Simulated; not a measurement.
# Phonon-limited resistivity of NbAl2 in the AlB2 type, part 3 of 4

Question: is the lattice of NbAl2 in the AlB2 type stable, and if so, what are its coupling constant and resistivity?

DFT PBEsol, scalar-relativistic, plane waves, PAW; PAW set soft_1.

So far. Step 4 (Lattice stability: q 2×2×2, k 4×4×6): Among the solved wavevectors the lowest mode, translations apart, is -69.4 cm⁻¹, imaginary. Step 5 (Phonons: q 3×3×2, k 6×6×8): Among the solved wavevectors the lowest mode, translations apart, is 48.5 cm⁻¹, so these are real on this k mesh. This mesh lacks the wavevector at which the coarser one was unstable. The relaxed cell has a = 4.450, c = 2.801 Å (conventional setting).

The structure was built from a prototype and need not be the compound's stable phase.

## 6. Electron–phonon run: q 3×3×2, k 6×6×8, scattering 8×8×12

Phonons, couplings and the Boltzmann equation in one run.

Input file input.yaml:

```yaml
crystal:
  lattice:
    - [4.4498571234, 3.3519e-06, 0.0]
    - [-2.2249314646, 3.8536876361, 0.0]
    - [0.0, 0.0, 2.8011630621]
  atoms:
    - { symbol: Nb, position: [0.0, 0.0, 0.0] }
    - { symbol: Al, position: [0.3333333333, 0.6666666667, 0.5] }
    - { symbol: Al, position: [0.6666666667, 0.3333333333, 0.5] }
kpoints:
  mp_grid: { grid: [6, 6, 8] }
hamiltonian:
  xc: pbesol
  pseudopotentials: { kind: paw, paw: { folder: soft_1 }, xc_functional: pbe }
scf:
  occupations: { method: methfessel_paxton, width: 0.2 }
output:
  eigenvalues: true
phonons:
  method: dfpt
  qmesh: [3, 3, 2]
  temperatures: { t_max: 1000, t_step: 50 }
  qpath:
    path:
      - [[0.0, 0.0, 0.0], [0.5, 0.0, 0.0], [0.33333333, 0.33333333, 0.0], [0.0, 0.0, 0.0], [0.0, 0.0, 0.5], [0.5, 0.0, 0.5], [0.33333333, 0.33333333, 0.5], [0.0, 0.0, 0.5]]
      - [[0.5, 0.0, 0.5], [0.5, 0.0, 0.0]]
      - [[0.33333333, 0.33333333, 0.5], [0.33333333, 0.33333333, 0.0]]
    npoints: 10
  electrical_resistivity:
    mesh: [8, 8, 12]
    temperatures: [20.0, 50.0, 77.0, 100.0, 150.0, 200.0, 300.0, 400.0, 600.0, 800.0]
  superconductivity: { mesh: [8, 8, 12] }
```

Run with:

```sh
dft run input.yaml --threads 4 --pin off --max-ram 12288MiB --backend cpu --events-out ev --progress --plain --runs-dir out
```

Numbers of over 12 decimals in the logs are rounded to 6 here.

What it wrote:

```text
[...]
Crystal: 3 atoms, lattice volume = 48.035 Å³
Basis set: ecut = 420 eV, 939 PW (Γ), exchange–correlation on 60×60×40 points (8 copies of the dense FFT grid, shifted against one another)
Bands: 14, of which v1, the nominal top of the filled ones, is band 10 counted from 1 (9 counted from 0)
Symmetry: 24 space group operations
k-points: 35 of 288
[...]
SCF iter   1: F=—  HF=-5546.203975 eV  |F-HF|=—  |Δ(HF+E_count)|=         —  Δρ=6.55e-2  dr2=3.20e0  ethr=3.10e-3  ⟨swp⟩=5.2  Hψ=2630  notcnv=0
[...]
SCF iter   9: F=-5545.248947 eV  HF=-5545.248947 eV  |F-HF|=9.09e-13  |Δ(HF+E_count)|=  2.73e-12  S|Δr|=    0.00e0  Δρ=1.61e-8  dr2=1.60e-13  ethr=1.00e-12  ⟨swp⟩=5.2  Hψ=1814  notcnv=0
SCF 1 converged in 9 iterations: F = -5545.248947 eV  dr2 = 1.60e-13
[...]
SCF iter   1: F=—  HF=-5546.203975 eV  |F-HF|=—  |Δ(HF+E_count)|=         —  Δρ=6.55e-2  dr2=3.20e0  ethr=3.10e-3  ⟨swp⟩=5.2  Hψ=2630  notcnv=0
[...]
SCF iter   9: F=-5545.248947 eV  HF=-5545.248947 eV  |F-HF|=9.09e-13  |Δ(HF+E_count)|=  2.73e-12  S|Δr|=    0.00e0  Δρ=1.59e-8  dr2=1.51e-13  ethr=1.00e-12  ⟨swp⟩=2.0  Hψ=961  notcnv=0
SCF 2 converged in 9 iterations: F = -5545.248947 eV  dr2 = 1.51e-13
[...]
SCF converged after 9 iterations
[...]
Free energy (F): -5545.248947 eV
[...]
Internal energy: -5545.255199 eV  (E = F + TS)
E sigma→0 (E₀):  -5545.250510 eV
Entropy (-TS):   0.006252 eV (2.084 meV/atom)
Fermi energy:    12.055081 eV
[...]
--- Band table (eV; the first three rows and the last of 35) ---
  k-point 0: bands = [... 6 lower, 8.4656, 9.8103, 11.3502, 13.2792, 13.2792, 14.9639, 14.9639, 17.2577]
  k-point 1: bands = [... 6 lower, 8.7129, 10.3035, 11.6240, 12.2843, 12.2843, 15.9329, 15.9329, 16.9394]
  k-point 2: bands = [... 6 lower, 9.4411, 10.7122, 10.9423, 10.9423, 12.4152, 15.1769, 16.1934, 16.1934]
  k-point 34: bands = [... 6 lower, 9.3486, 9.3486, 11.0359, 11.9373, 14.0429, 14.0429, 14.4439, 14.4439]
[...]
ASR residual: 9.939e-6 → 0.000e0 eV/Å²; symmetrization residual: 7.437e-8 eV/Å²
  ASR residual per site (eV/Å²): 9.94e-6 3.54e-6 3.54e-6
  Γ frequencies (cm⁻¹): 0.00 0.00 0.00 104.50 194.38 228.69 228.69 387.97 387.97
--- Phonons (arbitrary-q DFPT): 6 irreducible q on the 3×3×2 mesh ---
[...]
interpolated dispersion: 93 rows × 9 modes
[...]
--- Electrical resistivity: potentials and phonons of a 3×3×2 supercell ---
  scattering by harmonic phonons alone, with no dipole-dipole term; scattering by other electrons, impurities, surfaces and spin disorder is left out, and so is spin–orbit coupling
  the resistivity is that of a variational response, whose dependence on the energy is improved iteratively
  at the Fermi level of each mesh (of a tensor a third of its trace):
           mesh   spin    states/(eV spin)  plasma energy (eV)         λ      λ_tr    ħω_log (meV)
         8×8×12                     0.8609              4.6633    0.7855    0.7903          13.706
          4×4×6                     0.9250              4.6579    0.7226    0.7216          13.997
  resistivity on the deck's mesh, µΩ·cm:
     T (K)       trace/3  mesh converged            xx            yy            zz    lowest order   relaxation time
     20.00     3.1579e-2              no     2.9104e-2     2.9104e-2     3.6530e-2       2.8472e-1         3.7684e-2
     50.00      1.6464e0              no      1.7560e0      1.7560e0      1.4271e0        3.3368e0          1.7467e0
     77.00      4.6930e0              no      5.0972e0      5.0972e0      3.8846e0        7.4486e0          5.0259e0
    100.00      7.6346e0              no      8.3255e0      8.3255e0      6.2529e0        1.1162e1          8.1859e0
    150.00      1.4162e1              no      1.5450e1      1.5450e1      1.1586e1        1.9287e1          1.5160e1
    200.00      2.0564e1              no      2.2390e1      2.2390e1      1.6912e1        2.7309e1          2.1982e1
    300.00      3.2972e1              no      3.5759e1      3.5759e1      2.7399e1        4.3082e1          3.5191e1
    400.00      4.5044e1              no      4.8688e1      4.8688e1      3.7755e1        5.8653e1          4.8042e1
    600.00      6.8511e1              no      7.3609e1      7.3609e1      5.8316e1        8.9418e1          7.3028e1
    800.00      9.1294e1              no      9.7609e1      9.7609e1      7.8664e1        1.1966e2          9.7264e1
  mean free path at 20 K (of a tensor a third of its trace): 10649 nm by what each carries, 3801 by the Fermi surface alone
[...]
Hall coefficient in a weak field at 50 K (a third of the trace): -9.193e-11 m³/C (as a tensor it moves by 39.7 % between the two finest meshes); by each state's relaxation time: -1.119e-10 m³/C; by a constant relaxation time: (none: it, or that of a finer mesh, parts from a neighbouring mesh's by over half of the finer one's)
[...]
the resistivity times a path that all electrons share, by the Fermi surface of the deck's mesh alone (a third of the trace): 1.174e-15 Ω·m²
  not converged in the mesh (λ; λ_tr; the resistivity at 20 K by 58.87 %; the resistivity at 50 K by 23.46 %; the resistivity at 77 K by 23.63 %; the resistivity at 100 K by 25.12 %; the resistivity at 150 K by 26.33 %; the resistivity at 200 K by 26.95 %; the resistivity at 300 K by 27.82 %; the resistivity at 400 K by 28.62 %; the resistivity at 600 K by 30.31 %; the resistivity at 800 K by 31.93 %): between neighb [...]
  vibrations of 18 cells: unjudged by the run; compare a larger repeat
  the changes of the potential over all sites missed a rigid shift's by 0.00 % (the site terms' by 0.03 %)
  between the force constants' wavevectors the phonons are obtained by Fourier interpolation alone: along a vector of fewer than three repeats the shortest translation of the supercell is 5.602 Å, and under 7.500 Å the phonon self-energy is left out by default: enlarge phonons.supercell (under dfpt, phonons.qmesh)
--- Superconductivity: potentials and phonons of a 3×3×2 supercell ---
           mesh         λ    ħω_log (meV)  μ* declared at (meV)
         8×8×12    0.7855          13.706               18.787
          4×4×6    0.7226          13.997               19.118
  λ by the species' shares of the modes' patterns: Nb 0.5362, Al 0.2493
  with the Fermi level up to 51.3 meV (the hardest mode) off, states and modes as they are: density of states 0.7946 to 0.9359 /eV of one spin and cell, λ 0.7511 to 0.8158
  transition temperature on the deck's mesh (K), isotropic and anisotropic, restricted to the Fermi surface (FSR) and over the full bandwidth (FBW), and the last with the density of states resolved in a narrower window:
        μ*   McMillan   Allen–Dynes      iso. FSR      iso. FBW    aniso. FSR    aniso. FBW  narrow window
      0.08      8.175         8.625         8.073         8.053         9.222         9.091          9.138
      0.10      7.178         7.534         6.900         6.886         8.102         7.983          8.025
      0.12      6.222         6.503         5.824         5.819         7.072         6.967          7.001
      0.13      5.762         6.010         5.324         5.323         6.590         6.493          6.523
      0.14      5.315         5.534         4.849         4.853         6.130         6.041          6.068
      0.16      4.463         4.632         3.975         3.989         5.277         5.204          5.222
      0.20      2.953         3.048         2.530         2.562         3.827         3.786          3.788
  isotope coefficients −∂ln Tc/∂ln M under μ* = 0.13, the force constants as they are, of the isotropic transitions restricted to the Fermi surface and over the full bandwidth: Nb 0.356 and 0.355, Al 0.066 and 0.066
  gaps at the Fermi level over the full bandwidth under μ* = 0.1, 1.996 K: 0.477 to 2.023 meV
[...]
not converged in the mesh (λ, the transition temperature): between neighbouring meshes, the two finest first, λ moves by 8.01 % and the anisotropic transition temperature over the full bandwidth at μ* = 0.13 by 15.13 %; converged means that the two finest part by at most 2.00 % and 5.00 %
  vibrations of 18 cells: unjudged by the run; compare a larger repeat
[...]
```

It took 64 s on 4 threads of Arm Neoverse V2, shared host; peak memory 0.66 GiB.

Numbers from this step:

- resistivity at 300 K: 32.97 μΩ cm, mean of the axes
- coupling constant λ: 0.7855
- density of states at the Fermi level: 0.8609 states/eV a spin and cell
- log mean phonon energy ħω_log: 13.71 meV
- transport coupling constant λ_tr: 0.8693, 0.8693, 0.6321 (xx, yy, zz)
- Drude plasma energy: 4.516, 4.516, 4.945 eV (xx, yy, zz)
- resistivity times mean free path: 12.63, 12.63, 9.944 × 10⁻¹⁶ Ω m² (xx, yy, zz)
- second-moment phonon energy ħω₂: 18.79 meV

The Eliashberg function α²F has structure finer than the step of the table below, so its rows give means over 1 meV, whole bins alone (the curve runs from 0.201 to 51.1 meV). Peaks (meV: height): α²F 13.4: 0.744, 48.3: 0.475; α²F tr 13.0: 0.651, 48.3: 0.403.

Table of Eliashberg function α²F by phonon energy; means over each step:

| phonon energy (meV) | α²F | α²F tr |
| --- | --- | --- |
| 1 | 3.5e-4 | 3.1e-4 |
| 2 | 0.00322 | 0.00261 |
| 3 | 0.0101 | 0.00889 |
| 4 | 0.0204 | 0.0212 |
| 5 | 0.0337 | 0.0418 |
| 6 | 0.0473 | 0.0625 |
| 7 | 0.0670 | 0.0846 |
| 8 | 0.111 | 0.122 |
| 9 | 0.159 | 0.160 |
| 10 | 0.182 | 0.184 |
| 11 | 0.208 | 0.208 |
| 12 | 0.497 | 0.442 |
| 13 | 0.718 | 0.624 |
| 14 | 0.582 | 0.497 |
| 15 | 0.323 | 0.291 |
| 16 | 0.212 | 0.224 |
| 17 | 0.214 | 0.240 |
| 18 | 0.220 | 0.260 |
| 19 | 0.174 | 0.225 |
| 20 | 0.150 | 0.207 |
| 21 | 0.121 | 0.152 |
| 22 | 0.120 | 0.127 |
| 23 | 0.113 | 0.131 |
| 24 | 0.0892 | 0.105 |
| 25 | 0.0893 | 0.106 |
| 26 | 0.0909 | 0.114 |
| 27 | 0.0862 | 0.115 |
| 28 | 0.0951 | 0.115 |
| 29 | 0.0953 | 0.101 |
| 30 | 0.1000 | 0.109 |
| 31 | 0.0934 | 0.0991 |
| 32 | 0.0884 | 0.0917 |
| 33 | 0.0863 | 0.0859 |
| 34 | 0.0773 | 0.0758 |
| 35 | 0.0514 | 0.0520 |
| 36 | 0.0365 | 0.0364 |
| 37 | 0.0352 | 0.0355 |
| 38 | 0.0331 | 0.0380 |
| 39 | 0.0124 | 0.0136 |
| 40 | 0.00195 | 0.00177 |
| 41 | 0.00620 | 0.00559 |
| 42 | 0.0239 | 0.0208 |
| 43 | 0.0371 | 0.0319 |
| 44 | 0.0924 | 0.0736 |
| 45 | 0.0954 | 0.0806 |
| 46 | 0.0776 | 0.0676 |
| 47 | 0.0710 | 0.0595 |
| 48 | 0.300 | 0.246 |
| 49 | 0.172 | 0.166 |
| 50 | 0.0519 | 0.0448 |

Resistivity, by row:

| T (K) | ρ_xx (μΩ cm) | ρ_yy | ρ_zz | ρ by Ziman's lowest order, mean | ρ by relaxation times, mean | within 2 % of the coarser mesh |
| --- | --- | --- | --- | --- | --- | --- |
| 20 | 0.0291 | 0.0291 | 0.03653 | 0.2847 | 0.03768 | no |
| 50 | 1.756 | 1.756 | 1.427 | 3.337 | 1.747 | no |
| 77 | 5.097 | 5.097 | 3.885 | 7.449 | 5.026 | no |
| 100 | 8.325 | 8.325 | 6.253 | 11.16 | 8.186 | no |
| 150 | 15.45 | 15.45 | 11.59 | 19.29 | 15.16 | no |
| 200 | 22.39 | 22.39 | 16.91 | 27.31 | 21.98 | no |
| 300 | 35.76 | 35.76 | 27.4 | 43.08 | 35.19 | no |
| 400 | 48.69 | 48.69 | 37.75 | 58.65 | 48.04 | no |
| 600 | 73.61 | 73.61 | 58.32 | 89.42 | 73.03 | no |
| 800 | 97.61 | 97.61 | 78.66 | 119.7 | 97.26 | no |

By its own test the run is not converged in the mesh. λ = 0.785 and 33.0 μΩ cm at 300 K. The run's own test puts 28 % between its two finest meshes on the component of the resistivity at 300 K that moves most, so it is not converged. By the run's own test λ moves by 8 % between its two finest scattering meshes. A coarser mesh gave an imaginary mode at a wavevector that this mesh lacks.

## 7. Coupling and resistivity: scattering mesh 12×12×20

The next rung changes the scattering mesh, which samples the Fermi surface.

Changes to input.yaml since step 6:

```diff
@@ -29,4 +29,4 @@
   electrical_resistivity:
-    mesh: [8, 8, 12]
+    mesh: [12, 12, 20]
     temperatures: [20.0, 50.0, 77.0, 100.0, 150.0, 200.0, 300.0, 400.0, 600.0, 800.0]
-  superconductivity: { mesh: [8, 8, 12] }
+  superconductivity: { mesh: [12, 12, 20] }
```

What it wrote:

```text
[...]
Crystal: 3 atoms, lattice volume = 48.035 Å³
Basis set: ecut = 420 eV, 939 PW (Γ), exchange–correlation on 60×60×40 points (8 copies of the dense FFT grid, shifted against one another)
Bands: 14, of which v1, the nominal top of the filled ones, is band 10 counted from 1 (9 counted from 0)
Symmetry: 24 space group operations
k-points: 35 of 288
[...]
SCF iter   1: F=—  HF=-5546.203975 eV  |F-HF|=—  |Δ(HF+E_count)|=         —  Δρ=6.55e-2  dr2=3.20e0  ethr=3.10e-3  ⟨swp⟩=5.2  Hψ=2630  notcnv=0
[...]
SCF iter   9: F=-5545.248947 eV  HF=-5545.248947 eV  |F-HF|=9.09e-13  |Δ(HF+E_count)|=  2.73e-12  S|Δr|=    0.00e0  Δρ=1.61e-8  dr2=1.60e-13  ethr=1.00e-12  ⟨swp⟩=5.2  Hψ=1814  notcnv=0
SCF 1 converged in 9 iterations: F = -5545.248947 eV  dr2 = 1.60e-13
[...]
SCF iter   1: F=—  HF=-5546.203975 eV  |F-HF|=—  |Δ(HF+E_count)|=         —  Δρ=6.55e-2  dr2=3.20e0  ethr=3.10e-3  ⟨swp⟩=5.2  Hψ=2630  notcnv=0
[...]
SCF iter   9: F=-5545.248947 eV  HF=-5545.248947 eV  |F-HF|=9.09e-13  |Δ(HF+E_count)|=  2.73e-12  S|Δr|=    0.00e0  Δρ=1.59e-8  dr2=1.51e-13  ethr=1.00e-12  ⟨swp⟩=2.0  Hψ=961  notcnv=0
SCF 2 converged in 9 iterations: F = -5545.248947 eV  dr2 = 1.51e-13
[...]
SCF converged after 9 iterations
[...]
Free energy (F): -5545.248947 eV
[...]
Internal energy: -5545.255199 eV  (E = F + TS)
E sigma→0 (E₀):  -5545.250510 eV
Entropy (-TS):   0.006252 eV (2.084 meV/atom)
Fermi energy:    12.055081 eV
[...]
--- Band table (eV; the first three rows and the last of 35) ---
  k-point 0: bands = [... 6 lower, 8.4656, 9.8103, 11.3502, 13.2792, 13.2792, 14.9639, 14.9639, 17.2577]
  k-point 1: bands = [... 6 lower, 8.7129, 10.3035, 11.6240, 12.2843, 12.2843, 15.9329, 15.9329, 16.9394]
  k-point 2: bands = [... 6 lower, 9.4411, 10.7122, 10.9423, 10.9423, 12.4152, 15.1769, 16.1934, 16.1934]
  k-point 34: bands = [... 6 lower, 9.3486, 9.3486, 11.0359, 11.9373, 14.0429, 14.0429, 14.4439, 14.4439]
[...]
ASR residual: 9.939e-6 → 0.000e0 eV/Å²; symmetrization residual: 7.437e-8 eV/Å²
  ASR residual per site (eV/Å²): 9.94e-6 3.54e-6 3.54e-6
  Γ frequencies (cm⁻¹): 0.00 0.00 0.00 104.50 194.38 228.69 228.69 387.97 387.97
--- Phonons (arbitrary-q DFPT): 6 irreducible q on the 3×3×2 mesh ---
[...]
interpolated dispersion: 93 rows × 9 modes
[...]
--- Electrical resistivity: potentials and phonons of a 3×3×2 supercell ---
[...]
at the Fermi level of each mesh (of a tensor a third of its trace):
[...]
12×12×20                     0.8363              4.7825    0.7133    0.7203          14.221
         6×6×10                     0.8810              4.8065    0.7437    0.7287          14.064
          3×3×5                     1.2754              5.7247    0.9143    0.8780          14.397
  resistivity on the deck's mesh, µΩ·cm:
[...]
20.00     2.8976e-2              no     2.6550e-2     2.6550e-2     3.3829e-2       2.2086e-1         3.6484e-2
     50.00      1.4869e0              no      1.5360e0      1.5360e0      1.3886e0        2.8183e0          1.6178e0
     77.00      4.1936e0              no      4.4263e0      4.4263e0      3.7281e0        6.3747e0          4.5890e0
    100.00      6.8023e0              no      7.2271e0      7.2271e0      5.9529e0        9.6014e0          7.4361e0
    150.00      1.2600e1              no      1.3442e1      1.3442e1      1.0918e1        1.6689e1          1.3716e1
    200.00      1.8299e1              no      1.9532e1      1.9532e1      1.5833e1        2.3734e1          1.9864e1
    300.00      2.9411e1              no      3.1384e1      3.1384e1      2.5466e1        3.7840e1          3.1841e1
    400.00      4.0380e1              no      4.3076e1      4.3076e1      3.4990e1        5.2206e1          4.3654e1
    600.00      6.2240e1              no      6.6375e1      6.6375e1      5.3968e1        8.1657e1          6.7161e1
    800.00      8.3964e1              no      8.9515e1      8.9515e1      7.2864e1        1.1138e2          9.0466e1
[...]
vibrations of 18 cells: unjudged by the run; compare a larger repeat
[...]
--- Superconductivity: potentials and phonons of a 3×3×2 supercell ---
           mesh         λ    ħω_log (meV)  μ* declared at (meV)
       12×12×20    0.7133          14.221               19.245
         6×6×10    0.7437          14.064               19.112
          3×3×5    0.9143          14.397               19.705
  λ by the species' shares of the modes' patterns: Nb 0.4780, Al 0.2353
[...]
0.08      6.984         7.311         6.796         6.780         7.794         7.713          7.756
      0.10      6.005         6.258         5.686         5.678         6.718         6.649          6.683
      0.12      5.080         5.275         4.683         4.687         5.739         5.685          5.708
      0.13      4.641         4.811         4.223         4.233         5.285         5.240          5.257
      0.14      4.218         4.366         3.790         3.806         4.856         4.819          4.830
      0.16      3.424         3.535         3.006         3.035         4.069         4.049          4.048
      0.20      2.074         2.131         1.761         1.810         2.769         2.780          2.757
[...]
vibrations of 18 cells: unjudged by the run; compare a larger repeat
[...]
```

It took 97 s on 4 threads; peak memory 1 GiB; 6 min of CPU time.

This step gave:

```yaml
resistivity_at_300_k: 29.41 μΩ cm, mean of the axes
coupling_constant_lambda: 0.7133
density_of_states_at_the_fermi_level: 0.8363 states/eV a spin and cell
log_mean_phonon_energy_omega_log: 14.22 meV
transport_coupling_constant_lambda_tr: 0.7677, 0.7677, 0.6256 (xx, yy, zz)
drude_plasma_energy: 4.604, 4.604, 5.121 eV (xx, yy, zz)
resistivity_times_mean_free_path: 12.34, 12.34, 9.696 × 10⁻¹⁶ Ω m² (xx, yy, zz)
second_moment_phonon_energy_omega: 19.25 meV
```

Solved on the 3×3×2 mesh alone; all other wavevectors are interpolated. Phonon branches along the path, in cm⁻¹:

| point | branch 1 | branch 2 | branch 3 | branch 4 | branch 5 | branch 6 | branch 7 | branch 8 | branch 9 |
| --- | --- | --- | --- | --- | --- | --- | --- | --- | --- |
| Γ | 0 | 0 | 0 | 104 | 194 | 229 | 229 | 388 | 388 |
| halfway | 34 | 83 | 114 | 116 | 184 | 201 | 232 | 377 | 389 |
| M | 64 | 115 | 143 | 143 | 159 | 179 | 267 | 356 | 387 |
| halfway | 98 | 122 | 141 | 142 | 156 | 172 | 284 | 345 | 385 |
| K | 133 | 133 | 136 | 136 | 150 | 167 | 317 | 317 | 384 |
| halfway | 56 | 93 | 118 | 120 | 181 | 194 | 241 | 372 | 388 |
| Γ | 0 | 0 | 0 | 104 | 194 | 229 | 229 | 388 | 388 |
| halfway | 115 | 115 | 176 | 186 | 223 | 223 | 263 | 388 | 388 |
| A | 189 | 189 | 195 | 195 | 240 | 242 | 324 | 389 | 389 |
| halfway | 147 | 177 | 186 | 218 | 252 | 255 | 314 | 378 | 396 |
| L | 93 | 169 | 180 | 230 | 274 | 276 | 307 | 366 | 403 |
| halfway | 107 | 156 | 177 | 232 | 283 | 292 | 305 | 351 | 410 |
| H | 131 | 131 | 175 | 234 | 298 | 298 | 322 | 322 | 416 |
| halfway | 142 | 168 | 183 | 222 | 258 | 261 | 312 | 372 | 400 |
| A | 189 | 189 | 195 | 195 | 240 | 242 | 324 | 389 | 389 |
| jump to L | 93 | 169 | 180 | 230 | 274 | 276 | 307 | 366 | 403 |
| halfway | 91 | 128 | 180 | 190 | 218 | 252 | 272 | 360 | 395 |
| M | 64 | 115 | 143 | 143 | 159 | 179 | 267 | 356 | 387 |
| jump to H | 131 | 131 | 175 | 234 | 298 | 298 | 322 | 322 | 416 |
| halfway | 115 | 115 | 171 | 196 | 240 | 240 | 320 | 320 | 400 |
| K | 133 | 133 | 136 | 136 | 150 | 167 | 317 | 317 | 384 |

The phonon branches as a text plot (rows in cm⁻¹):

```
    407 |                           **********   ***     ****
    390 |***************************          ***   *****    ****
    372 |   *        **             ***      **  **
    355 |    ***    *                  **   *      ******
    338 |       ** *                     * *
    320 |         *            ******     *  ****        ********
    303 |        *            *      ********    **      *
    286 |       *  *         *         *** **      *      *
    268 |     **    *               ****     *   ********  *
    251 |    *              *     ***        ****  *        *
    234 |****        ********  ***   ********  ***  **   **
    216 | **           *  ** ***   **        **   **  *    ***
    199 |** *        *****   *  ***            **   **        *
    182 |  *****    ***         **************************** *
    164 |    ********       *  *  ** ****    *   **  * **   *****
    147 |     *****        ** *          * ****    ** *         *
    130 |   **  *****     *  *      *    ** *          *****    *
    113 |*******   ******* *         *  *  *         * **   ****
     95 |  **   *   **      *         **         ******
     78 | *    *      *   **                           *
     61 | ** **      * *                                *
     43 |   *         ** **
     26 |***            **
      9 |*             **
         Γ    M   K     Γ       A     L   H    A|L     M|H      K
```

(Continued in part 4 of 4.)

[Logs are printed without paths, hosts, clocks, repeated set-up lines and the standing remarks that a program may print on its own settings, such as how far it seeks lower states.]

[Hosts, paths, dates, database ids (printed as entryN), source tags and the programs' standing remarks are cut or masked in the printed files.]
